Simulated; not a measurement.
## Simulated STM of Pt(311): cost of one run

Plane-wave DFT, RPBE, built-in PAW; Tersoff-Hamann images, but for the change named below. The cell holds 8 atoms.

File input.yaml:

```yaml
crystal:
  lattice:
    - [2.77185858, 0.0, 0.0]
    - [-1.38592929, 4.59660744, 0.0]
    - [0.0, 0.0, 25.2734712952]
  atoms:
    - { symbol: Pt, position: [0.81818182, 0.63636364, 0.336321034] }
    - { symbol: Pt, position: [0.09090909, 0.18181818, 0.3830864529] }
    - { symbol: Pt, position: [0.3668835083, 0.7347588382, 0.4283048761] }
    - { symbol: Pt, position: [0.6409515129, 0.2834184419, 0.4762483132] }
    - { symbol: Pt, position: [0.9137145289, 0.8297756505, 0.5226315715] }
    - { symbol: Pt, position: [0.1866543361, 0.3763765179, 0.5677770661] }
    - { symbol: Pt, position: [0.4719299222, 0.9472840173, 0.6204663218] }
    - { symbol: Pt, position: [0.7455001513, 0.4938738237, 0.6562455726] }
kpoints:
  mp_grid: { grid: [22, 14, 1] }
hamiltonian:
  xc: rpbe
scf:
  occupations: { method: fermi_dirac, width: 0.05 }
  convergence: { dr2_threshold: 1.0e-09 }
  n_extra_bands: 18
efield:
  axis: 3
  dipole_correction: true
  ramp_position: 0.97
  ramp_width: 0.06
output:
  band_densities: [{ e_range: [-0.7, 0] }, { e_range: [0, 0.7] }]
  write_potential: true
  write_density: true
  volumetric_format: npy
```

On the command line:

```
> dft run input.yaml --threads 4 --pin off --max-ram 12288MiB --backend cpu --events-out ev --progress --plain --runs-dir out
```

The cutoff in use is 420 eV. For reference, a run of the same kind (8 atoms, 14 k-points, 90 bands and 6,275 plane waves; 15 SCF cycles) took 18 s and 1 GiB on the same hardware.

Q: Estimate wall time and peak memory on 4 threads of Arm Neoverse V1, shared host.

A cutoff of 420 eV is a sphere of radius 10.5 Å⁻¹, so a cell of 322 Å³ holds about V·G³/6π² = 6,293 plane waves. At two electrons a band, the 144 electrons need 72 bands, and 18 more are carried. Symmetry cuts the 22×14×1 mesh from 308 to 156 points. The run has 156 k-points, 90 bands and 6,275 plane waves. Taking the work of a cycle as k-points × spins × bands × plane waves, that is 11 times the reference, or 3.4 min at the reference's 15 cycles. The run needed as many. One copy of the wavefunctions takes 1.3 GiB at 16 bytes a coefficient, against 0.12 GiB in the reference; grids, projectors and work arrays come on top. Measured: about 3.8 min, with a peak of 4.2 GiB. The estimate holds within 25 %.

[Logs are printed without paths, hosts, clocks, repeated set-up lines and the standing remarks that a program may print on its own settings, such as how far it seeks lower states.]

[Hosts, paths, dates, database ids (printed as entryN), source tags and the programs' standing remarks are cut or masked in the printed files.]
